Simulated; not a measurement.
# TiSe2 monolayer (2H) under uniaxial strain along a, the zigzag direction, with the width clamped, part 2 of 2

Wanted: the shifts of the zone-centre modes of TiSe2 monolayer (2H) with strain.

DFT PBE, scalar-relativistic, plane waves, PAW; PAW set soft_1.

So far. Step 4 (Tight relaxation): The largest force component left is 0.34 meV/Å, within the tolerances set.

## (5) Zone-centre response at rest

The force constants come from the linear response of the density to a displacement.

The modes at rest are the reference of the series.

Contents of input.yaml:

```yaml
crystal:
  lattice:
    - [3.4935676251, 0.0, 0.0]
    - [-1.7467838126, 3.0255183131, 0.0]
    - [0.0, 0.0, 30.46]
  atoms:
    - { symbol: Ti, position: [0.3333333333, 0.6666666667, 0.3282994091] }
    - { symbol: Se, position: [0.6666666667, 0.3333333333, 0.3814392028] }
    - { symbol: Se, position: [0.6666666667, 0.3333333333, 0.2751596153] }
  periodic: [true, true, false]
kpoints:
  mp_grid: { grid: [9, 9, 1] }
hamiltonian:
  xc: pbe
  pseudopotentials: { kind: paw, paw: { folder: soft_1 } }
scf:
  occupations: { method: fixed }
output:
  eigenvalues: true
phonons:
  method: dfpt
```

Launch:

```sh
dft run input.yaml --threads 4 --pin off --max-ram 16384MiB --backend cpu --events-out ev --progress --plain --runs-dir out
```

Numbers of over 12 decimals in the logs are rounded to 6 here.

Output:

```text
Warning: crystal.symmetry: narrowed to the stabiliser of the run's FFT grids — unitary ops 12 → 6. A phonons.method: dfpt run fills in the rows of the dynamical matrix that it does not solve by its symmetry operations, which is exact only for operations that map its FFT grids onto themselves: filled in by any other, the frequencies could depend on the order in which like atoms are typed, or, by more than the grids' own error, on where the crystal sits among the grids' points. Excluded: 6 operations. The run can therefore solve more perturbations, solve them on more k-points, or both, and cost more. [rest of the remark cut]
[...]
Crystal: 3 atoms, lattice volume = 321.958 Å³
Basis set: ecut = 420 eV, 6251 PW (Γ), exchange–correlation on 48×48×432 points (8 copies of the dense FFT grid, shifted against one another)
Bands: 27, of which v1, the nominal top of the filled ones, is band 22 counted from 1 (21 counted from 0)
Symmetry: 12 space group operations
k-points: 25 of 81 (irreducible under 2 space group operations, time reversal used)
[...]
SCF iter   1: F=—  HF=-13441.308217 eV  |F-HF|=—  |Δ(HF+E_count)|=         —  Δρ=2.27e-2  dr2=2.01e0  ethr=3.10e-3  ⟨swp⟩=6.1  Hψ=2824  notcnv=0  defer=52
[...]
SCF iter  12: F=-13440.854217 eV  HF=-13440.854217 eV  |F-HF|=2.36e-11  |Δ(HF+E_count)|=   1.10e-9  Δρ=6.31e-8  dr2=6.54e-11  ethr=1.00e-12  ⟨swp⟩=21.6  Hψ=5905  notcnv=0
SCF 1 converged in 12 iterations: F = -13440.854217 eV  dr2 = 6.54e-11
[...]
DFPT response loops at Γ: preconditioner auto → none (the input reference at scf.mixing.eps_inf says where Resta's filter doesn't serve); β = 0.50; Broyden in place of MSR1
SCF converged after 12 iterations
Free energy (F): -13440.854217 eV
[...]
Internal energy: -13440.854217 eV  (E = F + TS)
E sigma→0 (E₀):  -13440.854217 eV
Fermi energy:    -6.172241 eV
[...]
--- Band table (eV; the first three rows and the last of 25) ---
  k-point 0: bands = [... 18 lower, -7.0344, -6.7384, -6.1722, -6.1722, -4.6847, -3.0483, -3.0483, -2.8624, ... 1 higher]
  k-point 1: bands = [... 18 lower, -6.9972, -6.9648, -6.3834, -6.2252, -4.7950, -3.3300, -3.2210, -3.0461, ... 1 higher]
  k-point 2: bands = [... 18 lower, -7.7523, -6.8253, -6.7913, -6.4359, -5.1663, -3.4981, -3.4225, -3.3419, ... 1 higher]
  k-point 24: bands = [... 18 lower, -8.8421, -7.8179, -7.6396, -6.4674, -5.3232, -3.6824, -3.6004, -3.1229, ... 1 higher]
--- Phonons (Γ-DFPT): 6 representative perturbations + reference, on 25 of 81 k-points (Σ response iterations 29) ---
  ASR residual: 5.606e-5 → 0.000e0 eV/Å²; symmetrization residual: 1.546e-5 eV/Å²
  The last average, over the group as it would stand without the narrowing to the FFT grids, took up to 9.246e-7 eV/Å² of the zone centre's force constants
  ASR residual per site (eV/Å²): 4.20e-5 5.61e-5 5.02e-5
  Γ frequencies (cm⁻¹): 0.00 0.00 0.00 63.26 63.26 211.88 224.67 224.67 295.63
  non-analytic LO–TO correction: not included (Born effective charges unavailable; polar crystals: no LO–TO splitting at Γ)
```

Elapsed: 53 s, on 4 threads of Arm Neoverse V1, shared host; peak memory 1.2 GiB.

This step gave:

```
sum-rule residual before enforcement                    : 5.61e-5 eV/Å²
point group                                             : -6m2
highest optical mode at the zone centre (no LO-TO term) : 295.6 cm⁻¹
lowest optical zone-centre mode                         : 63.26 cm⁻¹
```

Without the LO-TO term. Patterns of degenerate modes are one choice out of their space. Modes at Γ, with each element's share of the kinetic energy:

| mode | frequency (cm⁻¹) | symmetry | Ti % | Se % |
| --- | --- | --- | --- | --- |
| 1 | 0.0 | acoustic | 23 | 77 |
| 2 | 0.0 | acoustic | 23 | 77 |
| 3 | 0.0 | acoustic | 23 | 77 |
| 4 | 63.3 | E'' | 0 | 100 |
| 5 | 63.3 | E'' | 0 | 100 |
| 6 | 211.9 | A1' | 0 | 100 |
| 7 | 224.7 | E' | 77 | 23 |
| 8 | 224.7 | E' | 77 | 23 |
| 9 | 295.6 | A2'' | 77 | 23 |

Displacements in mode 4 (63.3 cm⁻¹), the largest set to 1:
```
Ti1  0.00  0.00  0.00
Se2  0.00  1.00  0.00
Se3  0.00 -1.00  0.00
```

Displacements in mode 8 (224.7 cm⁻¹), the largest set to 1:
```
Ti1  0.00  1.00  0.00
Se2  0.00 -0.30  0.00
Se3  0.00 -0.30  0.00
```

Before it was imposed, the acoustic sum rule was missed by 5.6e-5 eV/Å². Small misses are needed for a sound result but don't prove that mesh and cutoff are converged. The lowest optical mode is real, 63.3 cm⁻¹.

## (6) A member of the series: uniaxial strain of +5 % along a, the zigzag direction, with the width clamped

The cell takes a uniaxial strain of +5 % along a, the zigzag direction, with the width clamped. The cell is held, and the atoms relax in it.

Contents of input.yaml:

```yaml
crystal:
  lattice:
    - [3.6682460065, 0.0, 0.0]
    - [-1.8341230032, 3.0255183131, 0.0]
    - [0.0, 0.0, 30.46]
  atoms:
    - { symbol: Ti, position: [0.331430879, 0.662861758, 0.3282994091] }
    - { symbol: Se, position: [0.6676178938, 0.3352357876, 0.3808953075] }
    - { symbol: Se, position: [0.6676178938, 0.3352357876, 0.2757035107] }
  periodic: [true, true, false]
kpoints:
  mp_grid: { grid: [9, 9, 1] }
hamiltonian:
  xc: pbe
  pseudopotentials: { kind: paw, paw: { folder: soft_1 } }
scf:
  occupations: { method: gaussian, width: 0.02 }
output:
  forces: true
  stress: true
  eigenvalues: true
relax:
  adjacent_minimum: "off"
  f_tol: 0.001
  max_steps: 60
```

Output:

```text
[...]
F+E_penalty+E_count = -13440.79778079 eV   max|allowed force component| = 5.310e-5 eV/Å
  cell:  # Å, volume = 338.0556 Å³
    - [3.6682460065, -3.031090500883914e-11, 0.0]
    - [-1.834123003225, 3.025518, 0.0]
    - [0.0, 0.0, 30.46]
  atoms:
    - { symbol: Ti, position: [0.331016, 0.662031, 0.3282994091] }
    - { symbol: Se, position: [0.667826, 0.335651, 0.380766] }
    - { symbol: Se, position: [0.667826, 0.335651, 0.275833] }
[key lines of the parts left out:]
SCF converged after 4 iterations
Free energy (F): -13440.797781 eV
Fermi energy:    -5.897874 eV
P = ½ c Tr σ = -2.2138 N/m
```

Elapsed: 28 s, on 4 threads; peak memory 0.72 GiB; 1.8 min of CPU time.

Hardly anything moved in the relaxation; the energy changed by under 0.2 meV an atom.

This step gave:

* gap on the k-mesh: 0.5599 eV
* area per atom: 3.699 Å²

The largest force component left is 0.052 meV/Å.

## (7) Modes of this member: uniaxial strain of +5 % along a, the zigzag direction, with the width clamped

The zone-centre modes follow for uniaxial strain of +5 % along a, the zigzag direction, with the width clamped.

input.yaml, the sections that differ from step 6:

```yaml
crystal:
  lattice:
    - [3.6682460065, 0.0, 0.0]
    - [-1.8341230032, 3.0255183131, 0.0]
    - [0.0, 0.0, 30.46]
  atoms:
    - { symbol: Ti, position: [0.3310156283, 0.6620312567, 0.3282994091] }
    - { symbol: Se, position: [0.6678255191, 0.3356510383, 0.3807656927] }
    - { symbol: Se, position: [0.6678255191, 0.3356510383, 0.2758331255] }
  periodic: [true, true, false]
scf:
  occupations: { method: fixed }
output:
  eigenvalues: true
phonons:
  method: dfpt
# kpoints, hamiltonian: as in step 6
# relax: removed
```

Output:

```text
[...]
Crystal: 3 atoms, lattice volume = 338.056 Å³
Basis set: ecut = 420 eV, 6537 PW (Γ), exchange–correlation on 60×60×432 points (8 copies of the dense FFT grid, shifted against one another)
Bands: 27, of which v1, the nominal top of the filled ones, is band 22 counted from 1 (21 counted from 0)
Symmetry: 4 space group operations
k-points: 25 of 81 (irreducible under 2 space group operations, time reversal used)
[...]
SCF iter   1: F=—  HF=-13441.268859 eV  |F-HF|=—  |Δ(HF+E_count)|=         —  Δρ=2.40e-2  dr2=2.43e0  ethr=3.10e-3  ⟨swp⟩=6.0  Hψ=2786  notcnv=0  defer=61
[...]
SCF iter  14: F=-13440.797781 eV  HF=-13440.797781 eV  |F-HF|=1.38e-10  |Δ(HF+E_count)|=  1.66e-10  Δρ=6.42e-8  dr2=3.18e-11  ethr=1.00e-12  ⟨swp⟩=20.9  Hψ=5506  notcnv=0
SCF 1 converged in 14 iterations: F = -13440.797781 eV  dr2 = 3.18e-11
[...]
SCF converged after 14 iterations
Free energy (F): -13440.797781 eV
[...]
Internal energy: -13440.797781 eV  (E = F + TS)
E sigma→0 (E₀):  -13440.797781 eV
Fermi energy:    -6.177829 eV
[...]
--- Band table (eV; the first three rows and the last of 25) ---
  k-point 0: bands = [... 18 lower, -7.1046, -6.5894, -6.4878, -6.2677, -4.7104, -3.3676, -3.2478, -3.2425, ... 1 higher]
  k-point 1: bands = [... 18 lower, -7.3462, -6.9252, -6.7064, -6.1968, -4.8203, -3.5521, -3.4192, -3.2981, ... 1 higher]
  k-point 2: bands = [... 18 lower, -7.6911, -7.2132, -7.1610, -6.3149, -5.1685, -3.7675, -3.5864, -3.5754, ... 1 higher]
  k-point 24: bands = [... 18 lower, -8.7255, -7.7841, -7.7735, -6.4817, -5.3863, -4.0848, -3.7485, -3.2491, ... 1 higher]
[...]
ASR residual: 3.914e-5 → 0.000e0 eV/Å²; symmetrization residual: 1.164e-5 eV/Å²
[...]
ASR residual per site (eV/Å²): 3.91e-5 8.74e-6 2.64e-5
  Γ frequencies (cm⁻¹): 0.00 0.00 0.00 34.74 52.03 205.66 222.57 224.85 273.95
[...]
```

Wall time 82 s (4 threads); peak memory 1.4 GiB; 5.2 min of CPU time.

Numbers from this step:

- sum-rule residual before enforcement: 3.91e-5 eV/Å²
- point group: mm2
- highest optical mode at the zone centre (no LO-TO term): 273.9 cm⁻¹
- lowest optical zone-centre mode: 34.74 cm⁻¹

Without the LO-TO term. Patterns of degenerate modes are one choice out of their space. The modes at Γ (shares of kinetic energy by element, %):

| mode | frequency (cm⁻¹) | symmetry | Ti % | Se % |
| --- | --- | --- | --- | --- |
| 1 | 0.0 | acoustic | 23 | 77 |
| 2 | 0.0 | acoustic | 23 | 77 |
| 3 | 0.0 | acoustic | 23 | 77 |
| 4 | 34.7 | B1 | 0 | 100 |
| 5 | 52.0 | A2 | 0 | 100 |
| 6 | 205.7 | A1 | 13 | 87 |
| 7 | 222.6 | A1 | 64 | 36 |
| 8 | 224.8 | B2 | 77 | 23 |
| 9 | 273.9 | B1 | 77 | 23 |

Displacements in mode 4 (34.7 cm⁻¹), the largest set to 1:
```
Ti1  0.00  0.00 -0.05
Se2  0.00 -1.00  0.02
Se3  0.00  1.00  0.02
```

Displacements in mode 5 (52.0 cm⁻¹), the largest set to 1:
```
Ti1  0.00  0.00  0.00
Se2 -1.00  0.00  0.00
Se3  1.00  0.00  0.00
```

The lowest optical mode is real, 34.7 cm⁻¹, and the highest lies at 273.9 cm⁻¹.

For the highest optical mode at the zone centre (no LO-TO term), step 5 gave 296 cm⁻¹; this run, with strain 5 %, gives 274 cm⁻¹ (-7 %).

## (8) A member of the series: uniaxial strain of -3 % along a, the zigzag direction, with the width clamped

The cell takes a uniaxial strain of -3 % along a, the zigzag direction, with the width clamped. The cell is held, and the atoms relax in it.

Contents of input.yaml:

```yaml
crystal:
  lattice:
    - [3.3887605962, 0.0, 0.0]
    - [-1.6943802982, 3.0255183131, 0.0]
    - [0.0, 0.0, 30.46]
  atoms:
    - { symbol: Ti, position: [0.3344765785, 0.6689531569, 0.3282994091] }
    - { symbol: Se, position: [0.6660950441, 0.3321900881, 0.3817224908] }
    - { symbol: Se, position: [0.6660950441, 0.3321900881, 0.2748763273] }
  periodic: [true, true, false]
kpoints:
  mp_grid: { grid: [9, 9, 1] }
hamiltonian:
  xc: pbe
  pseudopotentials: { kind: paw, paw: { folder: soft_1 } }
scf:
  occupations: { method: gaussian, width: 0.02 }
output:
  forces: true
  stress: true
  eigenvalues: true
relax:
  adjacent_minimum: "off"
  f_tol: 0.001
  max_steps: 60
```

Output:

```text
[...]
Crystal: 3 atoms, lattice volume = 312.299 Å³
Basis set: ecut = 420 eV, 6083 PW (Γ), exchange–correlation on 48×48×432 points (8 copies of the dense FFT grid, shifted against one another)
Bands: 27, of which v1, the nominal top of the filled ones, is band 22 counted from 1 (21 counted from 0)
Symmetry: 4 space group operations
[...]
--- Relaxed structure (5 steps of the walk, 5 accepted, 0 SCFs on fresh bases) ---
  F+E_penalty+E_count = -13440.83034132 eV   max|allowed force component| = 1.302e-4 eV/Å
  cell:  # Å, volume = 312.2990 Å³
    - [3.3887605962, 5.60030459844724e-11, 0.0]
    - [-1.69438029815, 3.025518, 0.0]
    - [0.0, 0.0, 30.46]
  atoms:
    - { symbol: Ti, position: [0.335079, 0.670158, 0.328299] }
    - { symbol: Se, position: [0.665794, 0.331588, 0.381868] }
    - { symbol: Se, position: [0.665794, 0.331588, 0.274731] }
[key lines of the parts left out:]
SCF converged after 4 iterations
Free energy (F): -13440.830341 eV
Fermi energy:    -5.759014 eV
P = ½ c Tr σ = 1.6241 N/m
```

Run time: 25 s. Hardware: 4 threads; peak memory 0.69 GiB.

No atom moved by 0.005 Å in the relaxation.

Numbers from this step:

| Quantity | Value |
| --- | --- |
| gap on the k-mesh | 0.3198 eV |
| area per atom | 3.418 Å² |

The largest force component left is 0.13 meV/Å.

## (9) Modes of this member: uniaxial strain of -3 % along a, the zigzag direction, with the width clamped

The zone-centre modes follow for uniaxial strain of -3 % along a, the zigzag direction, with the width clamped.

input.yaml, the sections that differ from step 8:

```yaml
crystal:
  lattice:
    - [3.3887605962, 1.0e-10, 0.0]
    - [-1.6943802982, 3.0255183131, 0.0]
    - [0.0, 0.0, 30.46]
  atoms:
    - { symbol: Ti, position: [0.3350788401, 0.6701576802, 0.3282994091] }
    - { symbol: Se, position: [0.6657939132, 0.3315878265, 0.3818679982] }
    - { symbol: Se, position: [0.6657939132, 0.3315878265, 0.2747308199] }
  periodic: [true, true, false]
scf:
  occupations: { method: fixed }
output:
  eigenvalues: true
phonons:
  method: dfpt
# kpoints, hamiltonian: as in step 8
# relax: removed
```

Output:

```text
[...]
Crystal: 3 atoms, lattice volume = 312.299 Å³
Basis set: ecut = 420 eV, 6083 PW (Γ), exchange–correlation on 48×48×432 points (8 copies of the dense FFT grid, shifted against one another)
Bands: 27, of which v1, the nominal top of the filled ones, is band 22 counted from 1 (21 counted from 0)
Symmetry: 4 space group operations
[...]
k-point 2: bands = [... 18 lower, -7.8020, -6.5604, -6.5119, -6.4860, -5.1771, -3.4496, -3.1739, -3.1725, ... 1 higher]
  k-point 24: bands = [... 18 lower, -8.7859, -7.8315, -7.5302, -6.4409, -5.2805, -3.5285, -3.3776, -3.0379, ... 1 higher]
[...]
ASR residual: 2.288e-5 → 0.000e0 eV/Å²; symmetrization residual: 1.026e-5 eV/Å²
[...]
ASR residual per site (eV/Å²): 5.08e-6 2.29e-5 1.05e-5
  Γ frequencies (cm⁻¹): 0.00 0.00 0.00 64.90 74.22 205.80 212.91 229.36 307.46
[...]
[key lines of the parts left out:]
SCF converged after 13 iterations
Free energy (F): -13440.830341 eV
Fermi energy:    -5.918478 eV
```

Wall time 67 s (4 threads); peak memory 1.2 GiB; 4.2 min of CPU time.

Numbers from this step:

```yaml
sum_rule_residual_before_enforcement: 2.29e-5 eV/Å²
highest_optical_mode_at_the_zone_centre_no_lo_to_term: 307.5 cm⁻¹
lowest_optical_zone_centre_mode: 64.9 cm⁻¹
```

Without the LO-TO term. Patterns of degenerate modes are one choice out of their space. Modes at Γ, with each element's share of the kinetic energy:

| mode | frequency (cm⁻¹) | symmetry | Ti % | Se % |
| --- | --- | --- | --- | --- |
| 1 | 0.0 | acoustic | 23 | 77 |
| 2 | 0.0 | acoustic | 23 | 77 |
| 3 | 0.0 | acoustic | 23 | 77 |
| 4 | 64.9 | A2 | 0 | 100 |
| 5 | 74.2 | B1 | 0 | 100 |
| 6 | 205.8 | B2 | 77 | 23 |
| 7 | 212.9 | A1 | 3 | 97 |
| 8 | 229.4 | A1 | 74 | 26 |
| 9 | 307.5 | B1 | 77 | 23 |

The lowest optical mode is real, 64.9 cm⁻¹, and the highest lies at 307.5 cm⁻¹.

Between step 5 and this run (strain -3 %) the value for the highest optical mode at the zone centre (no LO-TO term) moves from 296 cm⁻¹ to 307 cm⁻¹ (+4 %).

## (10) All members side by side

The members are set side by side, also those not shown above.

Energies are extrapolated to zero smearing, and E0 is that at rest; the cell is clamped and the atoms are relaxed. State of the crystal along the series:

| strain (%) | E - E0 (meV/atom) | gap on mesh (eV) |
| --- | --- | --- |
| -3 | 7.958 | 0.3198 |
| -2 | 3.464 | 0.4233 |
| -1 | 0.8468 | 0.521 |
| 0 | 0 | 0.6113 |
| 1 | 0.8168 | 0.6181 |
| 2 | 3.197 | 0.6117 |
| 3 | 7.05 | 0.5955 |
| 4 | 12.28 | 0.5781 |
| 5 | 18.81 | 0.5599 |

Optical modes are counted from below at rest and tracked from member to member by their patterns, and modes that stay within 0.3 cm⁻¹ of each other stand once; labels, where given, are those at rest, then, where named, those of the strained cell; the cell is clamped and the atoms are relaxed. Optical modes along the series:

| strain (%) | optical mode 1 E'' single part (cm⁻¹) | optical mode 2 E'' to A2 single part (cm⁻¹) | optical mode 3 A1' to A1 (cm⁻¹) | optical mode 4 E' to A1 single part (cm⁻¹) | optical mode 5 E' single part (cm⁻¹) | optical mode 6 A2'' (cm⁻¹) |
| --- | --- | --- | --- | --- | --- | --- |
| -3 | 74.22 | 64.9 | 212.9 | 229.4 | 205.8 | 307.5 |
| -2 | 70.86 | 64.84 | 212.7 | 227.6 | 215.6 | 303.7 |
| -1 | 67.2 | 64.3 | 212.4 | 226 | 221.3 | 299.7 |
| 0 | 63.26 | 63.26 | 211.9 | 224.7 | 224.7 | 295.6 |
| 1 | 58.93 | 61.8 | 211.2 | 223.7 | 226.5 | 291.4 |
| 2 | 54.12 | 59.95 | 210.1 | 223 | 227.2 | 287.1 |
| 3 | 48.7 | 57.69 | 208.8 | 222.6 | 227.1 | 282.8 |
| 4 | 42.4 | 55.06 | 207.3 | 222.5 | 226.2 | 278.4 |
| 5 | 34.74 | 52.03 | 205.7 | 222.6 | 224.8 | 273.9 |

Value and slope at zero strain of a cubic (a lower polynomial where under five rows exist) through the rows within 2 % of rest. Slopes at rest:

| mode | frequency (cm⁻¹) | shift per percent of strain (cm⁻¹) |
| --- | --- | --- |
| optical mode 1 E'' single part | 63.3 | -4.12 |
| optical mode 2 E'' to A2 single part | 63.3 | -1.26 |
| optical mode 3 A1' to A1 | 211.9 | -0.61 |
| optical mode 4 E' to A1 single part | 224.7 | -1.17 |
| optical mode 5 E' single part | 224.7 | 2.49 |
| optical mode 6 A2'' | 295.6 | -4.15 |

## (11) Results

| Quantity | Value |
| --- | --- |
| members | 9 |
| highest optical mode at the zone centre (no LO-TO term), at rest | 295.6 cm⁻¹ |
| optical mode 3 A1' to A1, shift per percent | -0.61 cm⁻¹ |
| optical mode 4 E' to A1 single part, shift per percent | -1.17 cm⁻¹ |
| optical mode 5 E' single part, shift per percent | 2.49 cm⁻¹ |
| optical mode 6 A2'', shift per percent | -4.15 cm⁻¹ |

In words: The strain lowers the symmetry: the level at 224.7 cm⁻¹ splits, into 222.6 and 224.8 cm⁻¹ at +5 %. Within 2 % of rest several modes bend away from a straight line, so single slopes hold only near rest. The fastest shift in the table of slopes is -4.2 cm⁻¹ for each percent (optical mode 6 A2''). The width is clamped, so the contraction across the strain that a free sheet shows is left out. These are harmonic frequencies at zero temperature: anharmonic shifts, linewidths and thermal expansion are left out. The starting cell was built on a prototype and not taken from a measurement. Only the zone centre was solved, so an instability at another wavevector cannot show here. In a sheet the LO-TO splitting vanishes at the zone centre, so no such term is missing here.

[Logs are printed without paths, hosts, clocks, repeated set-up lines and the standing remarks that a program may print on its own settings, such as how far it seeks lower states.]

[Hosts, paths, dates, database ids (printed as entryN), source tags and the programs' standing remarks are cut or masked in the printed files.]
